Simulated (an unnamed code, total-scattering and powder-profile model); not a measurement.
# One structure, several PDFs: Be2Al3

Space group P-3m1 (no. 164), a = 3.9754 Å, c = 5.1403 Å.

```csv
site,atom,x,y,z
2d,Al,2/3,1/3,0.6518
1a,Al,0,0,0
2d,Be,2/3,1/3,0.1693
```

A made-up structure: cell and coordinates come from a PBEsol relaxation of a made-up starting structure.

G(r) = 4πr[ρ(r) − ρ₀] is calculated in real space: each pair gives a Gaussian of variance (Ui + Uj)(1 − δ₂/r² + Qbroad²r²) and weight bi bj/⟨b⟩², damped by exp(−(Qdamp r)²/2) and cut at Qmax. Base settings: X-ray weights (bi = Z), Uiso Al 0.0153, Be 0.0172 Å², Qmax 30 Å⁻¹, Qdamp 0.045 Å⁻¹, Qbroad 0.017 Å⁻¹, δ₂ 1 Å², r up to 10.0 Å.

Maxima of clear prominence from the shortest distance on (24 at most), r in Å (G in Å⁻²): 2.83 (3.4), 4.02 (3.7), 4.81 (3.4), 6.37 (5.4), 6.96 (1.6), 8.50 (4.6), 9.26 (1.0).

Change: Qmax to 12.

Maxima: 2.80 (3.3), 4.04 (3.7), 4.80 (3.3), 6.35 (5.4), 6.99 (1.3), 8.51 (4.5), 9.22 (1.1). Against the base, the maximum nearest 2.83 Å goes from 3.4 to 3.3 Å⁻² (shells may merge or split there), the r.m.s. of G beyond 7.0 Å goes from 2.39 to 2.38, the largest change of G is +0.3 Å⁻², at 6.7 Å and the ripple well below the shortest distance goes from 0.00 to 0.05. Qmax sets the resolution: a lower cut widens all peaks alike and adds ripples of period 2π/Qmax.

Change: Qmax to 35.

Maxima: 2.83 (3.4), 4.02 (3.7), 4.81 (3.4), 6.37 (5.4), 6.96 (1.6), 8.50 (4.6), 9.26 (1.0). Against the base, the maximum nearest 2.83 Å goes from 3.4 to 3.4 Å⁻² (shells may merge or split there), the r.m.s. of G beyond 7.0 Å goes from 2.39 to 2.39 and the largest change of G is +0.0 Å⁻², at 3.9 Å. Qmax sets the resolution: a lower cut widens all peaks alike and adds ripples of period 2π/Qmax.

Change: Qdamp to 0.08.

Maxima: 2.83 (3.4), 4.02 (3.6), 4.81 (3.2), 6.37 (5.0), 6.96 (1.4), 8.50 (3.9), 9.26 (0.8). Against the base, the maximum nearest 2.83 Å goes from 3.4 to 3.4 Å⁻² (shells may merge or split there), the r.m.s. of G beyond 7.0 Å goes from 2.39 to 2.04 and the largest change of G is -0.7 Å⁻², at 8.5 Å. Qdamp scales G by exp(−(Qdamp r)²/2), so it lowers the near peaks least.

Change: δ₂ to 3.

Maxima: 2.85 (4.0), 4.02 (4.1), 4.81 (3.6), 6.37 (5.6), 6.96 (1.7), 8.50 (4.7), 9.26 (1.0). Against the base, the maximum nearest 2.83 Å goes from 3.4 to 4.0 Å⁻² (shells may merge or split there), the r.m.s. of G beyond 7.0 Å goes from 2.39 to 2.40 and the largest change of G is +0.6 Å⁻², at 2.9 Å. δ₂ narrows mostly the nearest peaks, as correlated motion does.

**Question.** One more setting was changed from the base, and the maxima became 2.49 (3.9), 4.01 (2.3), 4.77 (5.6), 6.35 (5.1), 7.36 (1.1), 8.49 (5.4), 9.31 (0.4). Which, and how?

Against the base, the maximum at 2.83 Å is no longer clear, the r.m.s. of G beyond 7.0 Å goes from 2.39 to 2.45 and the largest change of G is +2.7 Å⁻², at 4.7 Å. The change: the radiation to neutrons. Distances stay, weights change with bi bj.

Measured cost of a run of the study that this comes from (unnamed code, cell relaxation, PBEsol, Be2Al3, 5 atoms, k-mesh 8×8×6, cutoff 420 eV): 9.4 s on 4 threads of Arm Neoverse V1, shared host.

[Logs are printed without paths, hosts, clocks, repeated set-up lines and the standing remarks that a program may print on its own settings, such as how far it seeks lower states.]

[A formula made up here can match a known compound.]
